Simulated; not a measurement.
# Puckered SnS bilayer (AB) in a perpendicular field, part 2 of 3

What dipole does a perpendicular field induce in the puckered SnS bilayer (AB), and does the gap follow? A positive field points along +c.

Plane-wave DFT, PBE-D3(BJ), built-in PAW.

So far. Step 2 (Relaxing the slab): The lattice constant a goes from 4.300 to 4.178 Å.

## Step 3: Atoms held, field 0, start network

A sawtooth potential applies the field, turning back in the middle of the vacuum. With the dipole correction the typed value is the field outside the slab. The induced dipole is small, so the SCF threshold is tight.

The cell differs from the one that the last finished run ended in (c 47.575 → 26.538 Å).

input.yaml reads:

```yaml
crystal:
  lattice:
    - [4.1783794672, 0.0, 0.0]
    - [0.0, 4.0418279407, 0.0]
    - [0.0, 0.0, 26.5380209556]
  atoms:
    - { symbol: Sn, position: [0.0292678552, 0.0, 0.339136065] }
    - { symbol: S, position: [0.4669855454, 0.5, 0.3511173414] }
    - { symbol: S, position: [0.9677864851, 0.0, 0.4363862852] }
    - { symbol: Sn, position: [0.5359601143, 0.5, 0.4485183271] }
    - { symbol: Sn, position: [0.0359601143, 0.5, 0.5514816729] }
    - { symbol: S, position: [0.4677864851, 0.0, 0.5636137148] }
    - { symbol: S, position: [0.9669855454, 0.5, 0.6488826586] }
    - { symbol: Sn, position: [0.5292678552, 0.0, 0.660863935] }
kpoints:
  mp_grid: { grid: [10, 12, 1] }
  band_path:
    path:
      - [0, 0, 0]
      - [0.5, 0, 0]
      - [0.5, 0.5, 0]
      - [0, 0, 0]
      - [0, 0.5, 0]
      - [0.5, 0.5, 0]
    npoints: 16
hamiltonian:
  xc: pbe
  dispersion: d3bj
scf:
  occupations: { method: fermi_dirac, width: 0.02585 }
  convergence: { dr2_threshold: 1.0e-10 }
efield:
  axis: 3
  dipole_correction: true
  ramp_position: 0.97
  ramp_width: 0.06
  amplitude: 0
output:
  dos: { projected: true, e_range: [-6, 5] }
  write_potential: true
  write_density: true
  volumetric_format: npy
  elf: true
```

Command:

```bash
$ dft run input.yaml --threads 4 --pin off --max-ram 8192MiB --backend cpu --events-out ev --progress --plain --runs-dir out
```

Numbers of over 12 decimals in the logs are rounded to 6 here.

The program printed:

```text
[...]
Crystal: 8 atoms, lattice volume = 448.182 Å³
Basis set: ecut = 420 eV, 8733 PW (Γ)
Bands: 48, of which v1, the nominal top of the filled ones, is band 40 counted from 1 (39 counted from 0)
Symmetry: 2 space group operations
k-points: 42 of 120 (time reversal used)
[...]
SCF iter   1: F=—  HF=-27710.746292 eV  |F-HF|=—  |Δ(HF+E_count)|=         —  Δρ=1.14e-3  dr2=1.33e-2  ethr=1.77e-3  p=0.000 e·Å  D=2.58e-14 V/Å  ΔV_dip=-0.00 eV  dr2_dipole=2.61e-10  V_vac-E_F(+/−)=3.96/3.96 eV  ⟨swp⟩=8.3  Hψ=8643  notcnv=0  defer=3
efield: sawtooth ramp at fractional position 0.9700 (set: `efield.ramp_position`, or a place that a band, a saddle search or an elastic batch's reference lends), width 0.0600; the density the first Hamiltonian is built on has a dipole p = 0.000 e·Å; the dipole correction subtracts the counter field D = 2.58e-14 V/Å, which shifts the + side's vacuum level by -0.00 eV against the − side's; the planar-averaged density in the ramp window peaks in size at 1.2e-6 e/Å³
[...]
SCF iter   2: F=—  HF=-27710.746146 eV  |F-HF|=—  |Δ(HF+E_count)|=   1.46e-4  Δρ=6.21e-4  dr2=1.15e-2  ethr=1.66e-5  p=0.000 e·Å  D=4.75e-6 V/Å  ΔV_dip=-0.00 eV  dr2_dipole=2.05e-10  V_vac-E_F(+/−)=4.00/4.00 eV  ⟨swp⟩=3.3  Hψ=4844  notcnv=0  defer=126
[...]
SCF iter  12: F=-27710.745461 eV  HF=-27710.745461 eV  |F-HF|=2.91e-11  |Δ(HF+E_count)|=  2.91e-11  Δρ=4.52e-8  dr2=3.72e-11  ethr=1.00e-12  p=-0.000 e·Å  D=-5.06e-8 V/Å  ΔV_dip=0.00 eV  dr2_dipole=5.97e-14  V_vac-E_F(+/−)=3.89/3.89 eV  ⟨swp⟩=2.8  Hψ=3971  notcnv=0
SCF 1 converged in 12 iterations: F = -27710.745461 eV  dr2 = 3.72e-11
[...]
NSCF: frozen V_eff on 81 k-points
efield: sawtooth ramp at fractional position 0.9700 (kept from the solve that this one continues, or follows in the run), width 0.0600; the density the first Hamiltonian is built on has a dipole p = -0.000 e·Å; the dipole correction subtracts the counter field D = -5.06e-8 V/Å, which shifts the + side's vacuum level by +0.00 eV against the − side's; the planar-averaged density in the ramp window peaks in size at 1.7e-8 e/Å³
WARN: The output density's exchange-correlation potential varies sharply where the density is thin. Do not read a vacuum level from v_tot or v_xc, or from such a field of the output density. On a cell that repeats whose density bears no net charge and no dipole along the vacuum's axis use v_es (v_loc + v_h of the components); under efield.dipole_correction with no amplitude use v_es + v_field, which holds any externa [...]
SCF converged after 12 iterations
Free energy (F): -27710.745461 eV
[...]
Internal energy: -27710.745461 eV  (E = F + TS)
E sigma→0 (E₀):  -27710.745461 eV
Fermi energy:    1.543153 eV
Dipole field:    D = 0.000000 V/Å  (p = 0.000000 e·Å, saw-weighted, corrected)
Work function:   Φ+ = 3.8917 eV   Φ− = 3.8917 eV
Levels:          The Fermi level and band energies are counted from a zero that moves with the ramp; work functions are not
[...]
--- Band table (eV; the first three rows and the last of 42) ---
  k-point 0: bands = [... 36 lower, -0.9003, -0.8910, 0.6216, 0.6715, 2.1415, 3.6041, 4.1710, 4.3760, ... 4 higher]
  k-point 1: bands = [... 36 lower, -0.8228, -0.6698, 0.6071, 0.6159, 2.1992, 3.6409, 4.2452, 4.4450, ... 4 higher]
  k-point 2: bands = [... 36 lower, -0.3875, -0.2850, 0.4385, 0.5571, 2.3782, 3.7193, 3.8442, 4.0058, ... 4 higher]
  k-point 41: bands = [... 36 lower, -0.8009, -0.8009, -0.7041, -0.7041, 4.0200, 4.0200, 4.3356, 4.3356, ... 4 higher]
```

Run time: 48 s. Hardware: 4 threads of Intel Xeon Platinum 8488C (Sapphire Rapids), shared host; peak memory 1.7 GiB.

Numbers from this step:

```
gap on the k-mesh                  : 1.202 eV
dipole along the normal            : 4.18e-7 e·Å
gap along the path                 : 1.149 eV
smallest direct gap along the path : 1.182 eV
ionisation energy, upper face      : 4.442 eV
electron affinity, upper face      : 3.293 eV
gap, the smaller of path and mesh  : 1.149 eV
```

Running mean over a fixed 2.5 Å (it still follows the layers) of the planar mean; the ramp of the sawtooth is left out. Electron's electrostatic potential energy less the Fermi level against z:

| z (Å) | electron's electrostatic potential energy less the Fermi level (eV) |
| --- | --- |
| 4 | 3.89 |
| 5 | 3.89 |
| 6 | 3.84 |
| 7 | 3.12 |
| 8 | -0.0127 |
| 9 | -3.12 |
| 10 | -3.22 |
| 11 | -3.14 |
| 12 | -3.15 |
| 13 | -1.23 |
| 14 | -2.14 |
| 15 | -3.19 |
| 16 | -3.52 |
| 17 | -3.07 |
| 18 | -2.25 |
| 19 | 1.70 |
| 20 | 3.67 |
| 21 | 3.88 |
| 22 | 3.89 |
| 23 | 3.89 |

The density of states has structure finer than the step of the table below, so its rows give means over 0.2 eV, whole bins alone (the curve runs from -6 to 2.27 eV). Peaks (eV: height): -4.07: 7.04, -3.55: 7.45, -3.08: 7.18, -2.47: 10.8, -1.48: 7.04, -1.01: 13.4, 2.08: 7.58.

Density of states against energy, zero at the Fermi level of the run, which the smearing sets inside the gap; means over each step:

| energy (eV) | density of states (states/eV a cell) |
| --- | --- |
| -5.8 | 0.721 |
| -5.6 | 0.619 |
| -5.4 | 1.82 |
| -5.2 | 2.49 |
| -5.0 | 3.07 |
| -4.8 | 3.91 |
| -4.6 | 3.06 |
| -4.4 | 3.59 |
| -4.2 | 5.14 |
| -4.0 | 6.15 |
| -3.8 | 5.32 |
| -3.6 | 6.81 |
| -3.4 | 5.82 |
| -3.2 | 6.08 |
| -3.0 | 6.53 |
| -2.8 | 6.22 |
| -2.6 | 8.75 |
| -2.4 | 8.53 |
| -2.2 | 4.00 |
| -2.0 | 3.69 |
| -1.8 | 3.34 |
| -1.6 | 4.68 |
| -1.4 | 6.03 |
| -1.2 | 5.84 |
| -1.0 | 8.13 |
| -0.8 | 1.58 |
| -0.6 | 0.124 |
| -0.4 | 0 |
| -0.2 | 0 |
| 0.0 | 0 |
| 0.2 | 0 |
| 0.4 | 0 |
| 0.6 | 0.248 |
| 0.8 | 1.15 |
| 1.0 | 3.41 |
| 1.2 | 5.00 |
| 1.4 | 4.71 |
| 1.6 | 4.40 |
| 1.8 | 3.82 |
| 2.0 | 5.03 |

Projected DOS per atom over height of the atomic layer and energy from the Fermi level. Layers: SnS SnS SnS SnS from below.

Ten even steps from '_' (0.00 states/eV) to '@' (0.99 states/eV), each cell a mean:
```
##++++##
++====++
++****++
--------
________
________
________
________
********
%%****%%
==++++==
++====++
@@@@@@@@
%%%%%%%%
########
%%####%%
########
==++++==
--====--
--------
..::::..
________
```
Columns: height of the atomic layer (Å) from 9.16 to 17.4 (not evenly spaced); rows upwards: energy from the Fermi level (eV) from -5.96 to 2.23.

The electronic bands at the labelled points (eV, zero at the Fermi level of the run, which the smearing sets inside the gap):

| point | band 37 | band 38 | band 39 | band 40 | band 41 | band 42 | band 43 | band 44 |
| --- | --- | --- | --- | --- | --- | --- | --- | --- |
| Γ | -2.44 | -2.43 | -0.92 | -0.87 | 0.60 | 2.06 | 2.63 | 2.83 |
| halfway | -1.55 | -1.43 | -1.08 | -0.92 | 1.12 | 1.19 | 2.13 | 2.29 |
| X | -1.24 | -1.24 | -0.80 | -0.80 | 1.08 | 1.08 | 1.48 | 1.48 |
| halfway | -2.27 | -2.27 | -1.69 | -1.69 | 1.62 | 1.62 | 2.69 | 2.69 |
| S | -2.34 | -2.34 | -2.25 | -2.25 | 2.48 | 2.48 | 2.79 | 2.79 |
| halfway | -1.89 | -1.81 | -1.03 | -0.99 | 1.12 | 1.52 | 2.06 | 2.22 |
| Γ | -2.44 | -2.43 | -0.92 | -0.87 | 0.60 | 2.06 | 2.63 | 2.83 |
| halfway | -1.43 | -1.40 | -1.36 | -1.08 | 1.14 | 1.53 | 1.86 | 2.08 |
| Y | -1.49 | -1.13 | -1.08 | -0.60 | 1.00 | 1.16 | 1.19 | 1.21 |
| halfway | -2.22 | -2.04 | -1.92 | -1.89 | 1.54 | 1.75 | 2.43 | 2.57 |
| S | -2.34 | -2.34 | -2.25 | -2.25 | 2.48 | 2.48 | 2.79 | 2.79 |

Valence density in the ca plane at fractional y = 0.000, with atoms of Sn and S within 0.2 Å of it. It is the smooth field of the valence electrons, not physical close to the nuclei.

Values in units of 1e0 e/Å³, 6 rows by 16 columns, each cell a mean:
```
0.0 0.0 0.0 0.0 0.0 0.0 0.1 1.7 2.8 0.5 0.8 0.7 0.1 0.1 0.1 0.1
0.0 0.0 0.0 0.0 0.0 0.0 0.0 0.2 0.2 0.1 0.5 0.3 0.1 0.3 0.3 0.2
0.0 0.0 0.0 0.0 0.0 0.0 0.0 0.0 0.1 0.0 0.1 0.1 0.1 0.8 0.9 0.6
0.0 0.0 0.0 0.0 0.0 0.0 0.0 0.1 0.1 0.0 0.1 0.0 0.1 0.8 0.8 0.4
0.0 0.0 0.0 0.0 0.0 0.0 0.0 0.7 1.1 0.2 0.4 0.2 0.1 0.3 0.4 0.1
0.0 0.0 0.0 0.0 0.0 0.0 0.1 4.0 7.1 0.5 0.9 0.7 0.1 0.1 0.1 0.0
```
Columns run along c (16.0 Å, from fractional 0.04 to 0.65 of the cell), rows up along a (4.2 Å). Atoms in or near the plane, at fractional coordinates: Sn at (0.34, 0.03), S at (0.44, 0.97), S at (0.56, 0.47).

Electrostatic potential energy in the ca plane at fractional y = 0.000, with atoms of Sn and S within 0.2 Å of it. With pseudopotentials it is smooth inside the atoms' cores, unlike the true potential.

Ten even steps from '0' (-32 eV) to '9' (5 eV), each cell a mean:
```
99999999999999999986489747720103899999999999
99999999999999999998544468851016999999999999
99999999999999999999877789986678999999889987
99999999999999999999999999999999999986347885
99999999999999999999999999999999999961003774
99999999999999999999999999999999999840101674
99999999999999999999988999999999999950002785
99999999999999999998766789999999999985236898
99999999999999999997544458987789999998889999
99999999999999999986499747862126999999999999
99999999999999999985699946720003899999999999
```
Columns run along c (16.0 Å, from fractional 0.04 to 0.65 of the cell; values clipped at the 3rd and 97th percentile), rows up along a (4.2 Å). Atoms in or near the plane, at fractional coordinates: Sn at (0.34, 0.03), S at (0.44, 0.97), S at (0.56, 0.47).

ELF in the ca plane at fractional y = 0.000, with atoms of Sn and S within 0.2 Å of it. It is the smooth field of the valence electrons, not physical close to the nuclei.

Values, 6 rows by 16 columns, each cell a mean:
```
0.00 0.00 0.00 0.00 0.04 0.45 0.80 0.38 0.22 0.57 0.49 0.75 0.14 0.10 0.12 0.06
0.00 0.00 0.00 0.00 0.00 0.10 0.41 0.43 0.24 0.31 0.72 0.52 0.10 0.64 0.66 0.23
0.00 0.00 0.00 0.00 0.00 0.00 0.02 0.06 0.06 0.05 0.17 0.09 0.28 0.77 0.65 0.44
0.00 0.00 0.00 0.00 0.00 0.01 0.07 0.14 0.12 0.05 0.12 0.07 0.27 0.69 0.58 0.46
0.00 0.00 0.00 0.00 0.01 0.18 0.54 0.37 0.24 0.30 0.72 0.55 0.10 0.61 0.68 0.22
0.00 0.00 0.00 0.00 0.05 0.49 0.77 0.25 0.10 0.55 0.58 0.81 0.14 0.13 0.16 0.04
```
Columns run along c (16.0 Å, from fractional 0.04 to 0.65 of the cell), rows up along a (4.2 Å). Atoms in or near the plane, at fractional coordinates: Sn at (0.34, 0.03), S at (0.44, 0.97), S at (0.56, 0.47).

The gap is 1.15 eV, with the valence edge 4.44 eV and the conduction edge 3.29 eV under the upper vacuum level.

## Step 4: Single point, field 0.05 V/Å

Edit input.yaml of step 3 so:

```diff
@@ -36,5 +36,4 @@
   ramp_width: 0.06
-  amplitude: 0
+  amplitude: 0.05
 output:
-  dos: { projected: true, e_range: [-6, 5] }
   write_potential: true
@@ -42,2 +41 @@
   volumetric_format: npy
-  elf: true
```

The program printed:

```text
[...]
Crystal: 8 atoms, lattice volume = 448.182 Å³
Basis set: ecut = 420 eV, 8733 PW (Γ)
Bands: 48, of which v1, the nominal top of the filled ones, is band 40 counted from 1 (39 counted from 0)
Symmetry: 2 space group operations
k-points: 42 of 120 (time reversal used)
[...]
k-point 0: bands = [... 36 lower, -0.8993, -0.8906, 0.6191, 0.6737, 2.1409, 3.6026, 4.1705, 4.3760, ... 4 higher]
  k-point 1: bands = [... 36 lower, -0.8234, -0.6692, 0.5995, 0.6232, 2.1986, 3.6394, 4.2447, 4.4448, ... 4 higher]
  k-point 2: bands = [... 36 lower, -0.3887, -0.2841, 0.4374, 0.5579, 2.3776, 3.7171, 3.8450, 4.0059, ... 4 higher]
  k-point 41: bands = [... 36 lower, -0.8129, -0.7892, -0.7130, -0.6954, 4.0148, 4.0249, 4.3181, 4.3526, ... 4 higher]
[key lines of the parts left out:]
SCF converged after 14 iterations
Free energy (F): -27710.746708 eV
Fermi energy:    1.542893 eV
Dipole field:    D = 0.020135 V/Å  (p = 0.049871 e·Å, saw-weighted, corrected)
```

It took 32 s on 4 threads; peak memory 1.4 GiB; 2.1 min of CPU time.

The dipole is 0.0499 e·Å, and the gap 1.148 eV.

## Step 5: Atoms held, field -0.05 V/Å

Edit input.yaml of step 4 so:

```diff
@@ -36,3 +36,3 @@
   ramp_width: 0.06
-  amplitude: 0.05
+  amplitude: -0.05
 output:
```

The program printed:

```text
[...]
Crystal: 8 atoms, lattice volume = 448.182 Å³
Basis set: ecut = 420 eV, 8733 PW (Γ)
Bands: 48, of which v1, the nominal top of the filled ones, is band 40 counted from 1 (39 counted from 0)
Symmetry: 2 space group operations
k-points: 42 of 120 (time reversal used)
[...]
k-point 0: bands = [... 36 lower, -0.8993, -0.8906, 0.6191, 0.6737, 2.1409, 3.6026, 4.1705, 4.3760, ... 4 higher]
  k-point 1: bands = [... 36 lower, -0.8234, -0.6692, 0.5995, 0.6232, 2.1986, 3.6394, 4.2447, 4.4448, ... 4 higher]
  k-point 2: bands = [... 36 lower, -0.3887, -0.2841, 0.4374, 0.5579, 2.3776, 3.7171, 3.8450, 4.0059, ... 4 higher]
  k-point 41: bands = [... 36 lower, -0.8129, -0.7892, -0.7130, -0.6954, 4.0148, 4.0249, 4.3181, 4.3526, ... 4 higher]
[key lines of the parts left out:]
SCF converged after 14 iterations
Free energy (F): -27710.746708 eV
Fermi energy:    1.542893 eV
Dipole field:    D = -0.020135 V/Å  (p = -0.049871 e·Å, saw-weighted, corrected)
```

It took 32 s on 4 threads; peak memory 1.4 GiB.

The dipole is -0.0499 e·Å, and the gap 1.148 eV.

## Step 6: Single point, field 0.1 V/Å

Edit input.yaml of step 5 so:

```diff
@@ -34,5 +34,5 @@
   dipole_correction: true
-  ramp_position: 0.97
-  ramp_width: 0.06
-  amplitude: -0.05
+  ramp_position: 0.9657
+  ramp_width: 0.0686
+  amplitude: 0.1
 output:
```

The program printed:

```text
[...]
Crystal: 8 atoms, lattice volume = 448.182 Å³
Basis set: ecut = 420 eV, 8733 PW (Γ)
Bands: 48, of which v1, the nominal top of the filled ones, is band 40 counted from 1 (39 counted from 0)
Symmetry: 2 space group operations
k-points: 42 of 120 (time reversal used)
[...]
k-point 0: bands = [... 36 lower, -0.8964, -0.8895, 0.6127, 0.6793, 2.1390, 3.5979, 4.1690, 4.3760, ... 4 higher]
  k-point 1: bands = [... 36 lower, -0.8250, -0.6678, 0.5886, 0.6334, 2.1967, 3.6349, 4.2429, 4.4443, ... 4 higher]
  k-point 2: bands = [... 36 lower, -0.3922, -0.2814, 0.4342, 0.5604, 2.3758, 3.7109, 3.8470, 4.0062, ... 4 higher]
  k-point 41: bands = [... 36 lower, -0.8252, -0.7777, -0.7222, -0.6870, 4.0093, 4.0294, 4.3001, 4.3693, ... 4 higher]
[key lines of the parts left out:]
SCF converged after 14 iterations
Free energy (F): -27710.750449 eV
Fermi energy:    1.542127 eV
Dipole field:    D = 0.040278 V/Å  (p = 0.099761 e·Å, saw-weighted, corrected)
```

Elapsed: 32 s, on 4 threads; peak memory 1.4 GiB.

The dipole is 0.0998 e·Å, and the gap 1.145 eV.

## Step 7: Atoms held, field -0.1 V/Å

Edit input.yaml of step 6 so:

```diff
@@ -36,3 +36,3 @@
   ramp_width: 0.0686
-  amplitude: 0.1
+  amplitude: -0.1
 output:
```

The program printed:

```text
[...]
Crystal: 8 atoms, lattice volume = 448.182 Å³
Basis set: ecut = 420 eV, 8733 PW (Γ)
Bands: 48, of which v1, the nominal top of the filled ones, is band 40 counted from 1 (39 counted from 0)
Symmetry: 2 space group operations
k-points: 42 of 120 (time reversal used)
[...]
k-point 0: bands = [... 36 lower, -0.8964, -0.8895, 0.6127, 0.6793, 2.1390, 3.5979, 4.1690, 4.3760, ... 4 higher]
  k-point 1: bands = [... 36 lower, -0.8250, -0.6678, 0.5886, 0.6334, 2.1967, 3.6349, 4.2429, 4.4443, ... 4 higher]
  k-point 2: bands = [... 36 lower, -0.3922, -0.2814, 0.4342, 0.5604, 2.3758, 3.7109, 3.8470, 4.0062, ... 4 higher]
  k-point 41: bands = [... 36 lower, -0.8252, -0.7777, -0.7222, -0.6870, 4.0093, 4.0294, 4.3001, 4.3693, ... 4 higher]
[key lines of the parts left out:]
SCF converged after 14 iterations
Free energy (F): -27710.750449 eV
Fermi energy:    1.542127 eV
Dipole field:    D = -0.040278 V/Å  (p = -0.099761 e·Å, saw-weighted, corrected)
```

Run time: 33 s. Hardware: 4 threads; peak memory 1.4 GiB.

The dipole is -0.0998 e·Å, and the gap 1.145 eV.

## Step 8: Atoms held, field 0.2 V/Å

Edit input.yaml of step 7 so:

```diff
@@ -36,3 +36,3 @@
   ramp_width: 0.0686
-  amplitude: -0.1
+  amplitude: 0.2
 output:
```

The program printed:

```text
[...]
Crystal: 8 atoms, lattice volume = 448.182 Å³
Basis set: ecut = 420 eV, 8733 PW (Γ)
Bands: 48, of which v1, the nominal top of the filled ones, is band 40 counted from 1 (39 counted from 0)
Symmetry: 2 space group operations
k-points: 42 of 120 (time reversal used)
[...]
k-point 0: bands = [... 36 lower, -0.8866, -0.8853, 0.5937, 0.6950, 2.1313, 3.5772, 4.1625, 4.3748, ... 4 higher]
  k-point 1: bands = [... 36 lower, -0.8308, -0.6622, 0.5652, 0.6534, 2.1891, 3.6149, 4.2353, 4.4392, ... 4 higher]
  k-point 2: bands = [... 36 lower, -0.4048, -0.2723, 0.4224, 0.5691, 2.3686, 3.6868, 3.8531, 4.0076, ... 4 higher]
  k-point 41: bands = [... 36 lower, -0.8505, -0.7554, -0.7412, -0.6709, 3.9973, 4.0375, 4.2629, 4.4012, ... 4 higher]
[key lines of the parts left out:]
SCF converged after 15 iterations
Free energy (F): -27710.765413 eV
Fermi energy:    1.539139 eV
Dipole field:    D = 0.080563 V/Å  (p = 0.199540 e·Å, saw-weighted, corrected)
```

Wall time 42 s (4 threads); peak memory 1.4 GiB; 2.7 min of CPU time.

The dipole is 0.200 e·Å, and the gap 1.135 eV.

## Step 9: Atoms held, field -0.2 V/Å

Edit input.yaml of step 8 so:

```diff
@@ -36,3 +36,3 @@
   ramp_width: 0.0686
-  amplitude: 0.2
+  amplitude: -0.2
 output:
```

The program printed:

```text
[...]
Crystal: 8 atoms, lattice volume = 448.182 Å³
Basis set: ecut = 420 eV, 8733 PW (Γ)
Bands: 48, of which v1, the nominal top of the filled ones, is band 40 counted from 1 (39 counted from 0)
Symmetry: 2 space group operations
k-points: 42 of 120 (time reversal used)
[...]
k-point 0: bands = [... 36 lower, -0.8866, -0.8853, 0.5938, 0.6950, 2.1313, 3.5772, 4.1625, 4.3748, ... 4 higher]
  k-point 1: bands = [... 36 lower, -0.8307, -0.6622, 0.5652, 0.6534, 2.1891, 3.6149, 4.2353, 4.4392, ... 4 higher]
  k-point 2: bands = [... 36 lower, -0.4048, -0.2723, 0.4224, 0.5691, 2.3686, 3.6868, 3.8531, 4.0076, ... 4 higher]
  k-point 41: bands = [... 36 lower, -0.8505, -0.7554, -0.7412, -0.6709, 3.9973, 4.0375, 4.2629, 4.4012, ... 4 higher]
[key lines of the parts left out:]
SCF converged after 14 iterations
Free energy (F): -27710.765413 eV
Fermi energy:    1.539141 eV
Dipole field:    D = -0.080564 V/Å  (p = -0.199542 e·Å, saw-weighted, corrected)
```

The job ended after 38 s (4 threads; peak memory 1.4 GiB).

The dipole is -0.200 e·Å, and the gap 1.135 eV.

(Continued in part 3 of 3.)

[Logs are printed without paths, hosts, clocks, repeated set-up lines and the standing remarks that a program may print on its own settings, such as how far it seeks lower states.]

[Hosts, paths, dates, database ids (printed as entryN), source tags and the programs' standing remarks are cut or masked in the printed files.]

[Maps of the electrostatic potential energy from the program leave out the sawtooth potential of an applied field or a dipole correction, so their vacuum need not be flat; planar profiles and work functions include it.]

[The density of states shown here was stored with 400 of the rows of the run's finer table, so its peaks can read low, often by over a quarter, or be missed, and its means over a window can be off by a tenth or more.]
